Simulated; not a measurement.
**Squeezing and shearing coherent Mg-rich inclusion in Li2O (96 atoms)**

Aim: relax coherent Mg-rich inclusion in Li2O (96 atoms), then change its volume and shape to read moduli from the stress.

Program: an electronic-structure code. Level of theory: Kohn-Sham DFT, PBE, PAW (set soft_2), plane waves. Results are calculated unless marked as measured.

## (1) The structure

The cell holds 96 atoms: 32 O, 56 Li and 8 Mg. Cell: a = 9.220 Å, b = 9.220 Å, c = 9.220 Å, α = 90.0°, β = 90.0°, γ = 90.0°. It derives from Li2O (fluorite-type) and Mg2O, repeated 2×2×2. Antifluorite-type Li2O (a = 4.61 Å), 2 x 2 x 2 conventional cells, Li replaced by Mg within 3.22 Å of the centre; not relaxed, displaced by a Gaussian of 0.02 Å. Nearest the centre at fractional (0.515, 0.517, 0.522): O85 at 0.31 Å, Mg86 at 1.69 Å, Mg42 at 1.86 Å, Mg69 at 1.90 Å, Mg84 at 1.98 Å, Mg23 at 2.05 Å, Mg32 at 2.13 Å, Mg53 at 2.15 Å.

## (2) Single point at the start

A single point comes first, to see the forces before anything moves.

Contents of input.yaml:

```yaml
crystal:
  lattice:
    - [9.22, 0.0, 0.0]
    - [0.0, 9.22, 0.0]
    - [0.0, 0.0, 9.22]
  atoms:
    - { symbol: O, position: [0.00245, 0.00192, 0.99814] }
    - { symbol: Li, position: [0.12279, 0.1276, 0.12028] }
    - { symbol: Mg, position: [0.37513, 0.37258, 0.37913] }
    - { symbol: O, position: [0.00398, 0.25027, 0.25266] }
    - { symbol: Li, position: [0.12463, 0.37706, 0.37528] }
    - { symbol: Li, position: [0.37562, 0.12573, 0.12306] }
    - { symbol: O, position: [0.24865, 0.00201, 0.24966] }
    - { symbol: Li, position: [0.37776, 0.12744, 0.37536] }
    - { symbol: Li, position: [0.12838, 0.37878, 0.12462] }
    - { symbol: O, position: [0.25076, 0.24697, 0.00125] }
    - { symbol: Li, position: [0.37365, 0.37917, 0.11773] }
    - { symbol: Li, position: [0.12827, 0.13083, 0.37431] }
    - { symbol: O, position: [0.9993, 0.99445, 0.50053] }
    - { symbol: Li, position: [0.12799, 0.12573, 0.62455] }
    - { symbol: Li, position: [0.37748, 0.37284, 0.87015] }
    - { symbol: O, position: [0.00017, 0.25105, 0.74988] }
    - { symbol: Li, position: [0.12526, 0.37155, 0.87556] }
    - { symbol: Li, position: [0.37009, 0.1237, 0.62196] }
    - { symbol: O, position: [0.25061, 0.00185, 0.75072] }
    - { symbol: Li, position: [0.37373, 0.12015, 0.87195] }
    - { symbol: Li, position: [0.12269, 0.37807, 0.62314] }
    - { symbol: O, position: [0.25194, 0.24922, 0.50049] }
    - { symbol: Mg, position: [0.3772, 0.37705, 0.62769] }
    - { symbol: Li, position: [0.12236, 0.12769, 0.87289] }
    - { symbol: O, position: [0.9998, 0.49882, 0.00048] }
    - { symbol: Li, position: [0.12281, 0.62414, 0.12282] }
    - { symbol: Li, position: [0.37357, 0.87606, 0.37461] }
    - { symbol: O, position: [0.99726, 0.74934, 0.25019] }
    - { symbol: Li, position: [0.12576, 0.87805, 0.37275] }
    - { symbol: Li, position: [0.3694, 0.62393, 0.12318] }
    - { symbol: O, position: [0.25097, 0.49684, 0.25671] }
    - { symbol: Mg, position: [0.37394, 0.62826, 0.37595] }
    - { symbol: Li, position: [0.12579, 0.87433, 0.12231] }
    - { symbol: O, position: [0.25242, 0.75193, 0.99882] }
    - { symbol: Li, position: [0.37536, 0.8748, 0.12449] }
    - { symbol: Li, position: [0.12537, 0.62517, 0.37393] }
    - { symbol: O, position: [0.99882, 0.50541, 0.49826] }
    - { symbol: Li, position: [0.12038, 0.62514, 0.62689] }
    - { symbol: Li, position: [0.37608, 0.8753, 0.87316] }
    - { symbol: O, position: [0.00086, 0.74966, 0.74986] }
    - { symbol: Li, position: [0.12516, 0.87735, 0.87457] }
    - { symbol: Mg, position: [0.37641, 0.62451, 0.62189] }
    - { symbol: O, position: [0.24663, 0.49853, 0.74997] }
    - { symbol: Li, position: [0.37446, 0.62451, 0.87722] }
    - { symbol: Li, position: [0.12465, 0.87526, 0.6281] }
    - { symbol: O, position: [0.25349, 0.75324, 0.5015] }
    - { symbol: Li, position: [0.37812, 0.87634, 0.62349] }
    - { symbol: Li, position: [0.12207, 0.62978, 0.87637] }
    - { symbol: O, position: [0.49652, 0.99757, 0.99829] }
    - { symbol: Li, position: [0.62186, 0.12492, 0.129] }
    - { symbol: Li, position: [0.87025, 0.37702, 0.37256] }
    - { symbol: O, position: [0.50083, 0.24895, 0.2445] }
    - { symbol: Mg, position: [0.62317, 0.37177, 0.37461] }
    - { symbol: Li, position: [0.87549, 0.12397, 0.12169] }
    - { symbol: O, position: [0.74692, 0.99885, 0.25021] }
    - { symbol: Li, position: [0.87382, 0.12816, 0.375] }
    - { symbol: Li, position: [0.62505, 0.37512, 0.12432] }
    - { symbol: O, position: [0.74857, 0.24968, 0.99439] }
    - { symbol: Li, position: [0.87622, 0.37706, 0.12414] }
    - { symbol: Li, position: [0.62301, 0.12714, 0.37604] }
    - { symbol: O, position: [0.50098, 0.0028, 0.5028] }
    - { symbol: Li, position: [0.6256, 0.12234, 0.62577] }
    - { symbol: Li, position: [0.87404, 0.37639, 0.87335] }
    - { symbol: O, position: [0.49997, 0.24748, 0.7512] }
    - { symbol: Li, position: [0.62212, 0.37329, 0.87758] }
    - { symbol: Li, position: [0.87496, 0.12564, 0.62334] }
    - { symbol: O, position: [0.75121, 0.00036, 0.74828] }
    - { symbol: Li, position: [0.87459, 0.12573, 0.87649] }
    - { symbol: Mg, position: [0.62264, 0.37646, 0.62771] }
    - { symbol: O, position: [0.75017, 0.25058, 0.50235] }
    - { symbol: Li, position: [0.87523, 0.37516, 0.62698] }
    - { symbol: Li, position: [0.62462, 0.12642, 0.87448] }
    - { symbol: O, position: [0.5011, 0.4981, 0.00155] }
    - { symbol: Li, position: [0.62412, 0.62295, 0.1266] }
    - { symbol: Li, position: [0.87433, 0.87745, 0.3715] }
    - { symbol: O, position: [0.50216, 0.75009, 0.24914] }
    - { symbol: Li, position: [0.62223, 0.87526, 0.37756] }
    - { symbol: Li, position: [0.87757, 0.6208, 0.12488] }
    [... 12 atom lines left out ...]
    - { symbol: O, position: [0.75072, 0.50238, 0.74852] }
    - { symbol: Li, position: [0.8766, 0.62348, 0.87956] }
    - { symbol: Li, position: [0.62143, 0.87022, 0.62714] }
    - { symbol: O, position: [0.75053, 0.75157, 0.49964] }
    - { symbol: Li, position: [0.87411, 0.87844, 0.62374] }
    - { symbol: Li, position: [0.62361, 0.62112, 0.87817] }
kpoints:
  mp_grid: { grid: [2, 2, 2] }
hamiltonian:
  xc: pbe
scf:
  occupations: { method: fermi_dirac, width: 0.05 }
output:
  forces: true
```

The run is started by

```sh
dft run input.yaml --threads 8 --pin off --max-ram 15872MiB --backend cpu --events-out ev --progress --plain --runs-dir out
```

Numbers of over 12 decimals in the logs are rounded to 6 here.

Output:

```text
Engine: dft, aarch64-unknown-linux-gnu
Pseudopotentials: kind: paw
Pseudopotential: O, paw, valence charge 6, recommended cutoff 420 eV (normal), O.paw
Pseudopotential: Li, paw, valence charge 3, recommended cutoff 420 eV (normal), Li.paw
Pseudopotential: Mg, paw, valence charge 10, recommended cutoff 420 eV (normal), Mg.paw
Functional definition: PBE
  parameter kappa = 0.804
  parameter beta = 0.066725
  exchange = pbe_x(kappa = kappa, mu = beta*pi^2/3)
  correlation = pbe_c(beta = beta)
Crystal: 96 atoms, lattice volume = 783.777 Å³
Basis set: ecut = 420 eV, 15419 PW (Γ), exchange–correlation on 128×128×128 points (8 copies of the dense FFT grid, shifted against one another)
Bands: 316, of which v1, the nominal top of the filled ones, is band 220 counted from 1 (219 counted from 0)
Symmetry: 1 space group operations
Space group: P1 (ITA 1), of the structure as read, at distance tolerance 9.2e-5 Å
k-points: 8
Non-local potential: O, projectors of the file, l = 0: 2, l = 1: 2, l = 2: 1
Non-local potential: Li, projectors of the file, l = 0: 3, l = 1: 2, l = 2: 1
Non-local potential: Mg, projectors of the file, l = 0: 3, l = 1: 2, l = 2: 1
PAW form: soft (Blöchl's): semilocal exchange-correlation on the pseudo side does not see the compensation charge
PAW one-centre angular grid: O, 110 points (default); XC on 64 Gauss nodes
PAW one-centre angular grid: Li, 110 points (default); XC on 64 Gauss nodes
PAW one-centre angular grid: Mg, 110 points (default); XC on 64 Gauss nodes
Initial density: superposition of atomic densities (neutral atoms: chi_scale 0, normalization atom), corrected by the library's trained network
Initial wavefunctions: pseudopotential atomic-orbital guess
Functional: x = pbe(κ = 0.804, μ = 0.219515), c = pbe(β = 0.066725)
SCF iter   1: F=—  HF=-45079.432289 eV  |F-HF|=—  |Δ(HF+E_count)|=         —  Δρ=9.19e-3  dr2=1.65e0  ethr=1.77e-3  ⟨swp⟩=5.4  Hψ=10600  notcnv=0  defer=531
preconditioner: auto → Kerker (q_TF=auto, 2.478 Å⁻¹)  [metal: Δε(μ)=0.042 eV  Ē_g=14.970 eV  σ=0.050 eV  W_gap=0.20  n_scr=202 (ndim 8)  ℏωp=21.5 eV  f_vac=0.000  D(μ)=9.63/eV (n_scr^D=32)]
SCF iter   2: F=—  HF=-45079.228063 eV  |F-HF|=—  |Δ(HF+E_count)|=   2.04e-1  Δρ=5.09e-3  dr2=8.47e-1  ethr=3.76e-4  ⟨swp⟩=2.0  Hψ=4076  notcnv=0  defer=620
SCF iter   3: F=—  HF=-45079.114989 eV  |F-HF|=—  |Δ(HF+E_count)|=   1.13e-1  Δρ=2.83e-3  dr2=2.93e-1  ethr=1.93e-4  ⟨swp⟩=2.0  Hψ=2048  notcnv=0  defer=635
SCF iter   4: F=—  HF=-45079.065597 eV  |F-HF|=—  |Δ(HF+E_count)|=   4.94e-2  Δρ=1.30e-3  dr2=7.97e-2  ethr=6.66e-5  ⟨swp⟩=2.0  Hψ=3169  notcnv=0  defer=635
SCF iter   5: F=—  HF=-45079.049876 eV  |F-HF|=—  |Δ(HF+E_count)|=   1.57e-2  Δρ=6.54e-4  dr2=4.12e-2  ethr=1.81e-5  ⟨swp⟩=1.4  Hψ=2793  notcnv=0  defer=632
SCF iter   6: F=—  HF=-45079.040007 eV  |F-HF|=—  |Δ(HF+E_count)|=   9.87e-3  Δρ=4.95e-4  dr2=4.55e-3  ethr=9.36e-6  ⟨swp⟩=2.0  Hψ=2501  notcnv=0  defer=632
SCF iter   7: F=—  HF=-45079.039343 eV  |F-HF|=—  |Δ(HF+E_count)|=   6.64e-4  Δρ=4.50e-4  dr2=2.32e-3  ethr=1.03e-6  ⟨swp⟩=2.0  Hψ=2952  notcnv=0  defer=632
SCF iter   8: F=—  HF=-45079.038870 eV  |F-HF|=—  |Δ(HF+E_count)|=   4.73e-4  Δρ=9.53e-5  dr2=2.02e-4  ethr=5.28e-7  ⟨swp⟩=2.0  Hψ=2953  notcnv=0  defer=632
SCF iter   9: F=—  HF=-45079.038826 eV  |F-HF|=—  |Δ(HF+E_count)|=   4.42e-5  Δρ=4.61e-5  dr2=3.24e-5  ethr=4.58e-8  ⟨swp⟩=2.0  Hψ=2696  notcnv=0  defer=632
SCF iter  10: F=—  HF=-45079.038683 eV  |F-HF|=—  |Δ(HF+E_count)|=   1.43e-4  Δρ=3.15e-5  dr2=1.63e-5  ethr=7.36e-9  ⟨swp⟩=2.0  Hψ=3645  notcnv=0  defer=637
SCF iter  11: F=—  HF=-45079.038681 eV  |F-HF|=—  |Δ(HF+E_count)|=   2.82e-6  Δρ=1.35e-5  dr2=4.15e-6  ethr=3.71e-9  ⟨swp⟩=2.0  Hψ=2944  notcnv=0  defer=637
SCF iter  12: F=—  HF=-45079.038680 eV  |F-HF|=—  |Δ(HF+E_count)|=   9.52e-7  Δρ=6.85e-6  dr2=1.00e-6  ethr=9.42e-10  ⟨swp⟩=2.0  Hψ=2671  notcnv=0  defer=637
SCF iter  13: F=—  HF=-45079.038679 eV  |F-HF|=—  |Δ(HF+E_count)|=   2.05e-7  Δρ=4.28e-6  dr2=3.11e-7  ethr=2.28e-10  ⟨swp⟩=2.0  Hψ=2977  notcnv=0  defer=637
SCF iter  14: F=—  HF=-45079.038679 eV  |F-HF|=—  |Δ(HF+E_count)|=   4.21e-8  Δρ=3.75e-6  dr2=1.35e-7  ethr=2.27e-11  ⟨swp⟩=4.0  Hψ=7156  notcnv=0
SCF iter  15: F=-45079.038679 eV  HF=-45079.038679 eV  |F-HF|=1.79e-8  |Δ(HF+E_count)|=   2.79e-8  Δρ=1.07e-6  dr2=2.48e-8  ethr=2.27e-11  ⟨swp⟩=4.0  Hψ=7045  notcnv=0
SCF 1 converged in 15 iterations: F = -45079.038679 eV  dr2 = 2.48e-8
  greatest PAW one-centre occupation: 1.000 electrons in one spin orbital (limit 2), on the Mg atom at site 22 (counted from 0), in its partial waves of l = 1
SCF converged after 15 iterations
Free energy (F): -45079.038679 eV
Harris-Foulkes:  -45079.038679 eV  (|F-HF|=1.79e-8)
Internal energy: -45078.914698 eV  (E = F + TS)
E sigma→0 (E₀):  -45078.976689 eV
Entropy (-TS):   -0.123981 eV (-1.291 meV/atom)
Fermi energy:    9.098157 eV
--- Per-component energies (eV) ---
  E_band       = -7326.531575
  E_kinetic    = 7630.527241
  E_local      = -34370.756418  (includes V_loc(G=0)·N_el)
  E_nonlocal   = 453.136197
  E_hartree    = 12612.298591
  E_xc         = -3291.573772
  E_vxc        = -4216.710310  (∫ρ·V_xc dr)
  E_paw        = -8565.084436  (= ΣΔE_a)
  E_vpaw       = -2047.408763  (= ΣTr[D̂ρ^β])
  E_aug_tail   = 0.082304  (compensation charges beyond the density's cutoff)
  E_ewald      = -19547.544406
  E_smearing   = -0.123981  (= −TS)
  E_closure    = 0.000000  (closes the sum)
  Σ components = -45079.038679   (vs F -45079.038679, Δ=0.00e0)
--- Forces (eV/Å), atoms counted from 1 ---
  atom   1  O     -0.29337003    -0.09763551     0.07482410
  atom   2  Li     0.18894773    -0.09404945     0.24412572
  atom   3  Mg    -1.33000933    -1.19005602    -2.01351144
  atom   4  O     -0.32782572     0.16537162    -0.22721693
  atom   5  Li    -0.90705549     0.25464263     0.29526050
  atom   6  Li    -0.24907441    -0.15179216    -0.11582222
  atom   7  O      0.18998363    -0.06254138     0.05343910
  atom   8  Li     0.23149072    -1.03415738     0.16428578
  atom   9  Li    -0.21975662    -0.36070461    -0.00957525
  atom  10  O     -0.06177793     0.36941382    -0.27385890
  atom  11  Li     0.38395293    -0.03777006    -0.32557718
  atom  12  Li    -0.24869778    -0.41131077    -0.15997523
  atom  13  O      0.08851206     0.51462344    -0.05920813
  atom  14  Li    -0.36173559    -0.18134839     0.07030360
[...]
atom  95  Li     0.13616806    -0.01962037     0.02179340
  atom  96  Li    -0.23938286    -0.18808982     0.51656429
  max |Σ_I F_I| component: 6.10e-6 eV/Å
```

Run time: 30 s. Hardware: 8 threads of Arm Neoverse V2, shared host; peak memory 8.5 GiB; 3.7 min of CPU time.

In the SCF lines HF is the Harris–Foulkes energy and dr2 the Hartree energy of the density residual, in eV; the loop may stop once dr2 is under the threshold and the program's other checks hold. Hψ counts applications of the Hamiltonian.

The r.m.s. force at the start is 0.61 eV/Å.

(Part 1 of 4 ends here.)

[Logs are printed without paths, hosts, clocks, repeated set-up lines and the standing remarks that a program may print on its own settings, such as how far it seeks lower states.]

[Hosts, paths, dates, database ids (printed as entryN), source tags and the programs' standing remarks are cut or masked in the printed files.]
